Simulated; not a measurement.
## A single-molecule junction: oligo(phenylene ethynylene) of 2 rings with thiolate ends, between Au (111) faces with pyramids

Where do the molecule's levels lie against the Fermi level, and what passes?

Program: an electronic-structure code. Level of theory: DFT PBE, plane waves, PAW; relaxation of a junction, electrodes held but for their tips, in the first sound run; inputs show where later runs differ. Results are calculated unless marked as measured.

### Step 1. Starting point

The cell holds 113 atoms: 89 Au, 2 S, 14 C and 8 H. Its edges and angles: a = 8.825 Å, b = 8.825 Å, c = 43.023 Å, α = 90.0°, β = 90.0°, γ = 60.0°. Electrodes: Au (111) 3x3 face with a four-atom pyramid; the apex atoms were set 14.538 Å apart; the free molecule is Sc1ccc(C#Cc2ccc(S)cc2)cc1. Regions: lower lead, 49 atoms (49 Au); bridge, 24 atoms (2 S, 14 C and 8 H); upper lead, 40 atoms (40 Au). The structure is stacked along c, and the current runs across the ab planes.

### Step 2. Relaxation of the scattering region

The bridge and the electrodes' tips relax, while 81 atoms stay at the lead's spacing, so that the ends still repeat as a lead.

File input.yaml:

```yaml
crystal:
  lattice:
    - [8.8246926292, 0.0, 0.0]
    - [4.4123463146, 7.6424079975, 0.0]
    - [0.0, 0.0, 43.0228852962]
  atoms:
    - { symbol: Au, position: [0.5, 0.5, 0.0] }
    - { symbol: Au, position: [0.5, 0.833333333, 0.0] }
    - { symbol: Au, position: [0.5, 0.166666667, 0.0] }
    - { symbol: Au, position: [0.833333333, 0.5, 0.0] }
    - { symbol: Au, position: [0.833333333, 0.833333333, 0.0] }
    - { symbol: Au, position: [0.833333333, 0.166666667, 0.0] }
    - { symbol: Au, position: [0.166666667, 0.5, 0.0] }
    - { symbol: Au, position: [0.166666667, 0.833333333, 0.0] }
    - { symbol: Au, position: [0.166666667, 0.166666667, 0.0] }
    - { symbol: Au, position: [0.611111111, 0.611111111, 0.055825571] }
    - { symbol: Au, position: [0.611111111, 0.944444444, 0.055825571] }
    - { symbol: Au, position: [0.611111111, 0.277777778, 0.055825571] }
    - { symbol: Au, position: [0.944444444, 0.611111111, 0.055825571] }
    - { symbol: Au, position: [0.944444444, 0.944444444, 0.055825571] }
    - { symbol: Au, position: [0.944444444, 0.277777778, 0.055825571] }
    - { symbol: Au, position: [0.277777778, 0.611111111, 0.055825571] }
    - { symbol: Au, position: [0.277777778, 0.944444444, 0.055825571] }
    - { symbol: Au, position: [0.277777778, 0.277777778, 0.055825571] }
    - { symbol: Au, position: [0.722222222, 0.722222222, 0.111651141] }
    - { symbol: Au, position: [0.722222222, 0.055555556, 0.111651141] }
    - { symbol: Au, position: [0.722222222, 0.388888889, 0.111651141] }
    - { symbol: Au, position: [0.055555556, 0.722222222, 0.111651141] }
    - { symbol: Au, position: [0.055555556, 0.055555556, 0.111651141] }
    - { symbol: Au, position: [0.055555556, 0.388888889, 0.111651141] }
    - { symbol: Au, position: [0.388888889, 0.722222222, 0.111651141] }
    - { symbol: Au, position: [0.388888889, 0.055555556, 0.111651141] }
    - { symbol: Au, position: [0.388888889, 0.388888889, 0.111651141] }
    - { symbol: Au, position: [0.833333333, 0.833333333, 0.167476712] }
    - { symbol: Au, position: [0.833333333, 0.166666667, 0.167476712] }
    - { symbol: Au, position: [0.833333333, 0.5, 0.167476712] }
[... 77 atom lines left out ...]
    - { symbol: Au, position: [0.055555556, 0.722222222, 0.944174429] }
    - { symbol: Au, position: [0.055555556, 0.055555556, 0.944174429] }
    - { symbol: Au, position: [0.055555556, 0.388888889, 0.944174429] }
    - { symbol: Au, position: [0.388888889, 0.722222222, 0.944174429] }
    - { symbol: Au, position: [0.388888889, 0.055555556, 0.944174429] }
    - { symbol: Au, position: [0.388888889, 0.388888889, 0.944174429] }
kpoints:
  mp_grid: { grid: [2, 2, 1] }
scf:
  occupations: { method: fermi_dirac, width: 0.1 }
hamiltonian:
  xc: pbe
relax:
  constraints:
    - { sites: [0, 1, 2, 3, 4, 5, 6, 7, 8, 9, 10, 11, 12, 13, 14, 15, 16, 17, 18, 19, 20, 21, 22, 23, 24, 25, 26, 27, 28, 29, 30, 31, 32, 33, 34, 35, 36, 37, 38, 39, 40, 41, 42, 43, 44, 77, 78, 79, 80, 81, 82, 83, 84, 85, 86, 87, 88, 89, 90, 91, 92, 93, 94, 95, 96, 97, 98, 99, 100, 101, 102, 103, 104, 105, 106, 107, 108, 109, 110, 111, 112] }
  f_tol: 0.05
  max_steps: 35
```

On the command line:

```sh
$ dft run input.yaml --threads 16 --pin off --max-ram 61440MiB --backend cuda --events-out ev --progress --plain --runs-dir out --max-vram 78GiB
```

Numbers of over 12 decimals in the logs are rounded to 6 here.

What it wrote:

```text
Engine: dft, aarch64-unknown-linux-gnu
Pseudopotentials: kind: paw
Pseudopotential: Au, paw, valence charge 19, recommended cutoff 420 eV (normal), Au.paw
Pseudopotential: S, paw, valence charge 6, recommended cutoff 420 eV (normal), S.paw
Pseudopotential: C, paw, valence charge 4, recommended cutoff 420 eV (normal), C.paw
Pseudopotential: H, paw, valence charge 1, recommended cutoff 420 eV (normal), H.paw
Functional definition: PBE
  parameter kappa = 0.804
  parameter beta = 0.066725
  exchange = pbe_x(kappa = kappa, mu = beta*pi^2/3)
  correlation = pbe_c(beta = beta)
[...]
Crystal: 113 atoms, lattice volume = 2901.545 Å³
Basis set: ecut = 420 eV, 56669 PW (Γ), exchange–correlation on 120×120×576 points (8 copies of the dense FFT grid, shifted against one another)
Bands: 1061, of which v1, the nominal top of the filled ones, is band 884 counted from 1 (883 counted from 0)
Symmetry: 1 space group operations
Space group: P1 (ITA 1), of the structure as read, at distance tolerance 1.4e-4 Å
k-points: 4
Non-local potential: Au, projectors of the file, l = 0: 3, l = 1: 2, l = 2: 2, l = 3: 1
Non-local potential: S, projectors of the file, l = 0: 2, l = 1: 2, l = 2: 2
Non-local potential: C, projectors of the file, l = 0: 2, l = 1: 2, l = 2: 1
Non-local potential: H, projectors of the file, l = 0: 2, l = 1: 1
PAW form: soft (Blöchl's): semilocal exchange-correlation on the pseudo side does not see the compensation charge
PAW one-centre angular grid: Au, 590 points (default); XC on 64 Gauss nodes
PAW one-centre angular grid: S, 110 points (default); XC on 64 Gauss nodes
PAW one-centre angular grid: C, 110 points (default); XC on 64 Gauss nodes
PAW one-centre angular grid: H, 110 points (default); XC on 64 Gauss nodes
Initial density: superposition of atomic densities (neutral atoms: chi_scale 0, normalization atom), corrected by the library's trained network
Initial wavefunctions: pseudopotential atomic-orbital guess
[...]
Functional: x = pbe(κ = 0.804, μ = 0.219515), c = pbe(β = 0.066725)
SCF iter   1: F=—  HF=-1175719.614599 eV  |F-HF|=—  |Δ(HF+E_count)|=         —  Δρ=4.47e-3  dr2=3.64e1  ethr=1.77e-3  ⟨swp⟩=6.0  Hψ=15574  notcnv=0  defer=323
preconditioner: auto → LDOS  [metal: Δε(μ)=0.004 eV  Ē_g=8.942 eV  σ=0.100 eV  W_gap=0.01  n_scr=814 (ndim 8)  ℏωp=22.4 eV  f_vac=0.357  D(μ)=47.67/eV (n_scr^D=268)  β→1.0]
SCF iter   2: F=—  HF=-1175720.342058 eV  |F-HF|=—  |Δ(HF+E_count)|=   7.27e-1  Δρ=1.20e-2  dr2=8.44e1  ethr=1.77e-3  ⟨swp⟩=1.2  Hψ=4885  notcnv=0  defer=471  recentre
[...]
SCF iter  10: F=-1175718.850755 eV  HF=-1175718.850793 eV  |F-HF|=3.76e-5  |Δ(HF+E_count)|=   6.60e-5  Δρ=1.38e-5  dr2=3.98e-5  ethr=3.54e-9  ⟨swp⟩=3.0  Hψ=13371  notcnv=0
SCF 1 converged in 10 iterations: F = -1175718.850755 eV  dr2 = 3.98e-5
  greatest PAW one-centre occupation: 1.000 electrons in one spin orbital (limit 2), on the Au atom at site 81 (counted from 0), in its partial waves of l = 0
relax step   1: F+E_penalty+E_count = -1175718.85075516 eV  Δ(F+E_penalty+E_count) = +0.000e0 eV  max|allowed force component| = 1.975e0 eV/Å  Δτ_max = 0.0000 Å  (10 SCF iters, dr2 threshold 6.25e-5 eV, accepted)
[...]
preconditioner: auto → LDOS  [metal: Δε(μ)=0.022 eV  Ē_g=9.166 eV  σ=0.100 eV  W_gap=0.06  n_scr=814 (ndim 8)  ℏωp=22.4 eV  f_vac=0.360  D(μ)=43.97/eV (n_scr^D=220)  β→1.0]
[...]
SCF 2 converged in 6 iterations: F = -1175719.699432 eV  dr2 = 1.65e-5
relax step   2: F+E_penalty+E_count = -1175719.69943161 eV  Δ(F+E_penalty+E_count) = -8.487e-1 eV  max|allowed force component| = 6.143e-1 eV/Å  Δτ_max = 0.1949 Å  (6 SCF iters, dr2 threshold 1.00e-4 eV, accepted)
[...]
SCF 3 converged in 6 iterations: F = -1175720.019036 eV  dr2 = 1.13e-5
  greatest PAW one-centre occupation: 1.000 electrons in one spin orbital (limit 2), on the Au atom at site 40 (counted from 0), in its partial waves of l = 0
relax step   3: F+E_penalty+E_count = -1175720.01903607 eV  Δ(F+E_penalty+E_count) = -3.196e-1 eV  max|allowed force component| = 3.046e-1 eV/Å  Δτ_max = 0.1972 Å  (6 SCF iters, dr2 threshold 2.36e-5 eV, accepted)
[... from here on, the SCF cycles and remarks between the steps are left out ...]
relax step   4: F+E_penalty+E_count = -1175720.06970013 eV  Δ(F+E_penalty+E_count) = -5.066e-2 eV  max|allowed force component| = 1.613e-1 eV/Å  Δτ_max = 0.0833 Å  (6 SCF iters, dr2 threshold 8.98e-6 eV, accepted)
relax step   6: F+E_penalty+E_count = -1175720.08804634 eV  Δ(F+E_penalty+E_count) = -1.416e-2 eV  max|allowed force component| = 5.596e-2 eV/Å  Δτ_max = 0.0812 Å  (5 SCF iters, dr2 threshold 2.91e-5 eV, accepted)
relax step   8: F+E_penalty+E_count = -1175720.09866595 eV  Δ(F+E_penalty+E_count) = -5.916e-3 eV  max|allowed force component| = 9.962e-2 eV/Å  Δτ_max = 0.1962 Å  (9 SCF iters, accepted)
relax step  10: F+E_penalty+E_count = -1175720.10942016 eV  Δ(F+E_penalty+E_count) = -6.659e-3 eV  max|allowed force component| = 1.600e-1 eV/Å  Δτ_max = 0.1267 Å  (6 SCF iters, dr2 threshold 2.53e-5 eV, accepted)
relax step  12: F+E_penalty+E_count = -1175720.13284326 eV  Δ(F+E_penalty+E_count) = -1.030e-2 eV  max|allowed force component| = 2.137e-1 eV/Å  Δτ_max = 0.1952 Å  (7 SCF iters, dr2 threshold 1.32e-5 eV, accepted)
relax step  14: F+E_penalty+E_count = -1175720.17373797 eV  Δ(F+E_penalty+E_count) = -2.776e-2 eV  max|allowed force component| = 2.096e-1 eV/Å  Δτ_max = 0.1325 Å  (6 SCF iters, dr2 threshold 6.84e-5 eV, accepted)
relax step  16: F+E_penalty+E_count = -1175720.21480484 eV  Δ(F+E_penalty+E_count) = -1.502e-2 eV  max|allowed force component| = 1.677e-1 eV/Å  Δτ_max = 0.1951 Å  (7 SCF iters, dr2 threshold 1.01e-5 eV, accepted)
relax step  18: F+E_penalty+E_count = -1175720.23823536 eV  Δ(F+E_penalty+E_count) = -1.048e-2 eV  max|allowed force component| = 1.419e-1 eV/Å  Δτ_max = 0.1494 Å  (6 SCF iters, dr2 threshold 8.52e-6 eV, accepted)
relax step  20: F+E_penalty+E_count = -1175720.24486667 eV  Δ(F+E_penalty+E_count) = -5.530e-6 eV  max|allowed force component| = 3.453e-2 eV/Å  Δτ_max = 0.0000 Å  (5 SCF iters, accepted)
[...]
relax step  22: F+E_penalty+E_count = -1175720.24945979 eV  Δ(F+E_penalty+E_count) = -1.830e-3 eV  max|allowed force component| = 3.122e-2 eV/Å  Δτ_max = 0.1024 Å  (6 SCF iters, dr2 threshold 5.81e-6 eV, accepted)
[...]
- { symbol: C, position: [0.227271, 0.608850, 0.447500] }
    - { symbol: C, position: [0.181656, 0.610815, 0.416734] }
    - { symbol: C, position: [0.438182, 0.589697, 0.486524] }
    - { symbol: C, position: [0.488363, 0.572013, 0.513499] }
    - { symbol: C, position: [0.547327, 0.543156, 0.544303] }
    - { symbol: C, position: [0.712724, 0.521930, 0.552178] }
    - { symbol: C, position: [0.772627, 0.486781, 0.582455] }
    - { symbol: C, position: [0.670117, 0.470338, 0.606037] }
    - { symbol: C, position: [0.504857, 0.492233, 0.598234] }
    - { symbol: C, position: [0.444056, 0.528922, 0.568075] }
    - { symbol: S, position: [0.759148, 0.417214, 0.643197] }
    - { symbol: H, position: [0.534274, 0.603645, 0.382050] }
    - { symbol: H, position: [0.617856, 0.596893, 0.437251] }
    - { symbol: H, position: [0.142096, 0.610415, 0.465992] }
    - { symbol: H, position: [0.060190, 0.613636, 0.410746] }
    - { symbol: H, position: [0.792620, 0.533183, 0.534019] }
    - { symbol: H, position: [0.899877, 0.471002, 0.588399] }
    - { symbol: H, position: [0.425794, 0.478550, 0.616326] }
    - { symbol: H, position: [0.316649, 0.545146, 0.562146] }
    - { symbol: Au, position: [0.533925, 0.486353, 0.677808] }
    - { symbol: Au, position: [0.609985, 0.626796, 0.726428] }
    - { symbol: Au, position: [0.288644, 0.603017, 0.723524] }
    - { symbol: Au, position: [0.606474, 0.265370, 0.726089] }
    - { symbol: Au, position: [0.388889, 0.388889, 0.776698] }
    - { symbol: Au, position: [0.388889, 0.722222222, 0.776698] }
    - { symbol: Au, position: [0.388889, 0.055556, 0.776698] }
    - { symbol: Au, position: [0.722222, 0.388889, 0.776698] }
    - { symbol: Au, position: [0.722222, 0.722222222, 0.776698] }
    - { symbol: Au, position: [0.722222222, 0.055556, 0.776698] }
    - { symbol: Au, position: [0.055556, 0.388889, 0.776698] }
    - { symbol: Au, position: [0.055556, 0.722222222, 0.776698] }
    - { symbol: Au, position: [0.055555556, 0.055556, 0.776698] }
    - { symbol: Au, position: [0.500000, 0.500000, 0.832523288] }
    - { symbol: Au, position: [0.500000, 0.833333, 0.832523288] }
    - { symbol: Au, position: [0.500000, 0.166667, 0.832523288] }
    - { symbol: Au, position: [0.833333, 0.500000, 0.832523288] }
    - { symbol: Au, position: [0.833333333, 0.833333, 0.832523288] }
    - { symbol: Au, position: [0.833333, 0.166667, 0.832523288] }
    - { symbol: Au, position: [0.166667, 0.500000, 0.832523288] }
    - { symbol: Au, position: [0.166667, 0.833333, 0.832523288] }
    - { symbol: Au, position: [0.166667, 0.166667, 0.832523288] }
    - { symbol: Au, position: [0.611111111, 0.611111111, 0.888349] }
    - { symbol: Au, position: [0.611111, 0.944444, 0.888349] }
    - { symbol: Au, position: [0.611111, 0.277777778, 0.888349] }
    - { symbol: Au, position: [0.944444, 0.611111111, 0.888349] }
    - { symbol: Au, position: [0.944444444, 0.944444, 0.888349] }
    - { symbol: Au, position: [0.944444, 0.277777778, 0.888349] }
    - { symbol: Au, position: [0.277778, 0.611111111, 0.888349] }
    - { symbol: Au, position: [0.277778, 0.944444, 0.888349] }
    - { symbol: Au, position: [0.277778, 0.277777778, 0.888349] }
    - { symbol: Au, position: [0.722222, 0.722222222, 0.944174] }
    - { symbol: Au, position: [0.722222222, 0.055556, 0.944174] }
    - { symbol: Au, position: [0.722222, 0.388889, 0.944174] }
    - { symbol: Au, position: [0.055556, 0.722222222, 0.944174] }
    - { symbol: Au, position: [0.055555556, 0.055556, 0.944174] }
    - { symbol: Au, position: [0.055556, 0.388889, 0.944174] }
    - { symbol: Au, position: [0.388889, 0.722222222, 0.944174] }
    - { symbol: Au, position: [0.388889, 0.055556, 0.944174] }
    - { symbol: Au, position: [0.388889, 0.388889, 0.944174] }
```

Wall time 58 s (1 × NVIDIA GB200 with 16 threads of Arm Neoverse V2, shared host); peak memory 2.1 GiB.

This run has no spin polarisation although its electron count is odd.

The steps of the relaxation (22 of 23):

```csv
step,energy less that of the first step (eV),largest force component (eV/Å)
1,0.0000,1.9747
2,-0.8487,0.6143
3,-1.1683,0.3046
4,-1.2189,0.1613
5,-1.2231,0.3222
6,-1.2373,0.0560
7,-1.2420,0.0385
8,-1.2479,0.0996
9,-1.2520,0.1591
10,-1.2587,0.1600
11,-1.2718,0.1355
13,-1.2952,0.2615
14,-1.3230,0.2096
15,-1.3490,0.1450
16,-1.3640,0.1677
17,-1.3770,0.1244
18,-1.3875,0.1419
19,-1.3941,0.0344
20,-1.3941,0.0345
21,-1.3969,0.0762
22,-1.3987,0.0312
23,-1.3987,0.0314
```

The atoms that moved most (Å):

```csv
atom,dx,dy,dz,length
H71,0.504,-2.103,-0.153,2.168
H66,0.773,1.979,-0.180,2.132
H67,0.713,1.919,-0.144,2.052
H70,0.601,-1.630,-0.151,1.744
H73,-0.665,1.524,0.118,1.667
C52,0.492,1.299,-0.091,1.392
C53,0.452,1.275,-0.098,1.356
C61,0.253,-1.311,-0.112,1.340
```

Numbers from this step:

```
energy at zero smearing : -1175719.5173 eV
```

The largest force component on a free atom ends at 0.031 eV/Å, under the limit of 0.05. The apex atoms end 15.31 Å apart, and their nearest bridge atoms lie at 2.31 Å (Au–S) and 2.31 Å (Au–S).

(Continued in part 2 of 3.)

[Logs are printed without paths, hosts, clocks, repeated set-up lines and the standing remarks that a program may print on its own settings, such as how far it seeks lower states.]

[Hosts, paths, dates, database ids (printed as entryN), source tags and the programs' standing remarks are cut or masked in the printed files.]
